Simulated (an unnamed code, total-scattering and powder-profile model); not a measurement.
**Ni₅Au: what the settings do to G(r)**

Space group F-43m (no. 216), a = 6.5410 Å.

```csv
site,atom,x,y,z
4a,Au,0,0,0
4d,Ni,1/4,1/4,3/4
16e,Ni,0.8754,0.3754,0.8754
```

A made-up structure: cell and coordinates come from a PBEsol relaxation of a made-up starting structure.

G(r) = 4πr[ρ(r) − ρ₀] is calculated in real space: each pair gives a Gaussian of variance (Ui + Uj)(1 − δ₂/r² + Qbroad²r²) and weight bi bj/⟨b⟩², damped by exp(−(Qdamp r)²/2) and cut at Qmax. Base settings: neutron weights, Uiso Au 0.0031, Ni 0.0049 Å², Qmax 25 Å⁻¹, Qdamp 0.006 Å⁻¹, Qbroad 0.017 Å⁻¹, δ₂ 2.5 Å², r up to 8.0 Å.

Maxima of clear prominence from the shortest distance on (24 at most), r in Å (G in Å⁻²): 2.32 (7.1), 2.71 (11.5), 4.02 (5.2), 4.25 (6.1), 4.62 (6.3), 5.33 (3.3), 6.23 (13.1), 7.05 (7.9).

Change: Qmax to 8.

Maxima: 2.66 (4.8), 4.34 (5.1), 5.26 (3.1), 6.21 (8.2), 7.06 (2.7). Against the base, the maximum at 2.32 Å is no longer clear, the r.m.s. of G beyond 5.6 Å goes from 5.81 to 4.39, the largest change of G is +6.8 Å⁻², at 4.5 Å and the ripple well below the shortest distance goes from 0.08 to 0.29. Qmax sets the resolution: a lower cut widens all peaks alike and adds ripples of period 2π/Qmax.

Change: Qmax removed.

Maxima: 2.31 (7.9), 2.72 (12.2), 4.01 (5.5), 4.24 (6.5), 4.62 (6.5), 5.36 (3.5), 6.24 (12.9), 7.05 (7.9). Against the base, the maximum nearest 2.32 Å goes from 7.1 to 7.9 Å⁻² (shells may merge or split there), the r.m.s. of G beyond 5.6 Å goes from 5.81 to 5.82, the largest change of G is -0.9 Å⁻², at 2.4 Å and the ripple well below the shortest distance goes from 0.08 to 0.00. Qmax sets the resolution: a lower cut widens all peaks alike and adds ripples of period 2π/Qmax.

Change: Qdamp to 0.12.

Maxima: 2.32 (6.8), 2.71 (10.9), 4.01 (4.6), 4.25 (5.4), 4.62 (5.4), 5.33 (2.7), 6.23 (9.9), 7.05 (5.5). Against the base, the maximum nearest 2.32 Å goes from 7.1 to 6.8 Å⁻² (shells may merge or split there), the r.m.s. of G beyond 5.6 Å goes from 5.81 to 4.24 and the largest change of G is -3.2 Å⁻², at 6.2 Å. Qdamp scales G by exp(−(Qdamp r)²/2), so it lowers the near peaks least.

Change: δ₂ to 0.

Maxima: 2.31 (5.0), 2.72 (9.5), 4.24 (5.7), 4.62 (5.7), 5.33 (3.3), 6.23 (12.9), 7.05 (7.7). Against the base, the maximum nearest 2.32 Å goes from 7.1 to 5.0 Å⁻² (shells may merge or split there), the r.m.s. of G beyond 5.6 Å goes from 5.81 to 5.72, the largest change of G is +2.2 Å⁻², at 2.5 Å and the ripple well below the shortest distance goes from 0.08 to 0.03. δ₂ narrows mostly the nearest peaks, as correlated motion does.

**Question.** One more setting was changed from the base, and the maxima became 2.32 (2.6), 2.72 (15.2), 4.25 (8.5), 4.62 (10.6), 5.39 (6.5), 6.26 (13.9), 7.08 (10.2). Which, and how?

Against the base, the maximum nearest 2.32 Å goes from 7.1 to 2.6 Å⁻² (shells may merge or split there), the r.m.s. of G beyond 5.6 Å goes from 5.81 to 6.23 and the largest change of G is -5.4 Å⁻², at 6.1 Å. The change: the radiation to x-rays. Distances stay, weights change with bi bj.

Measured cost of a run of the study that this comes from (unnamed code, cell relaxation, PBEsol, spin-polarised, Ni5Au, 6 atoms, k-mesh 8×8×8, cutoff 420 eV): 63 s on 4 threads of Intel Xeon Platinum 8488C (Sapphire Rapids), shared host.

[Logs are printed without paths, hosts, clocks, repeated set-up lines and the standing remarks that a program may print on its own settings, such as how far it seeks lower states.]

[A formula made up here can match a known compound.]
